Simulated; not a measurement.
Records of electronic-structure calculations.

**In3As (model cell, started as BiF3 type): phonons and vibrational spectra**

The structure is cubic, space group Fm-3m (No. 225). The conventional cell has a = 7.284 Å, b = 7.284 Å, c = 7.284 Å, α = 90.00°, β = 90.00°, γ = 90.00°. Nearest to As lie 8 In at 3.15 Å. Nearest to In lie 4 As at 3.15 Å and 4 In at 3.15 Å. Nearest to In lie 8 In at 3.15 Å. Farther neighbours are not listed.

* method: DFT PBEsol, scalar-relativistic, plane waves, PAW
* program: unnamed code
* settings of one run: cutoff 420 eV, 10×10×10 k-mesh, 2×2×2 q-mesh, Methfessel-Paxton occupations, smearing width 0.15 eV
* cost: 5 runs, 8.6 min in all on 4 threads of Arm Neoverse N1, shared host (the runs of this entry)
* notes: The structure was built from a prototype and need not be the compound’s stable phase. The program’s warnings: phonon interpolation lacks quadrupole term and vibrations at or below zero. With no gap, or one that is small against the smearing, the frequencies hang on the k mesh and the smearing, most of all near Kohn anomalies. The starting cell was built on a prototype and not taken from a measurement, so the phase need not exist. These are harmonic frequencies at zero temperature: anharmonic shifts, linewidths and thermal expansion are left out.
* space group after relaxation (within 0.01 Å): Fm-3m
* volume per atom: 24.2 Å³
* electronic character: no gap on this mesh
* highest optical mode at the zone centre (no LO-TO term): 96.8 cm⁻¹
* lowest optical zone-centre mode: 67.0 cm⁻¹
* lowest mode on the q mesh (acoustic modes at Γ apart): -86.0 cm⁻¹
* highest frequency on the path or at a solved wavevector: 116 cm⁻¹
* imaginary modes on the 2×2×2 q mesh: yes

Modes are clearly imaginary (beyond 10i cm⁻¹) at 2 of the 3 irreducible wavevectors, most at q = (0, 0, -0.5) (86.0i cm⁻¹), so this structure is not a minimum of the energy. The optical modes at Γ span 67 to 97 cm⁻¹.

[Hosts, paths, dates, database ids (printed as entryN), source tags and the programs' standing remarks are cut or masked in the printed files.]
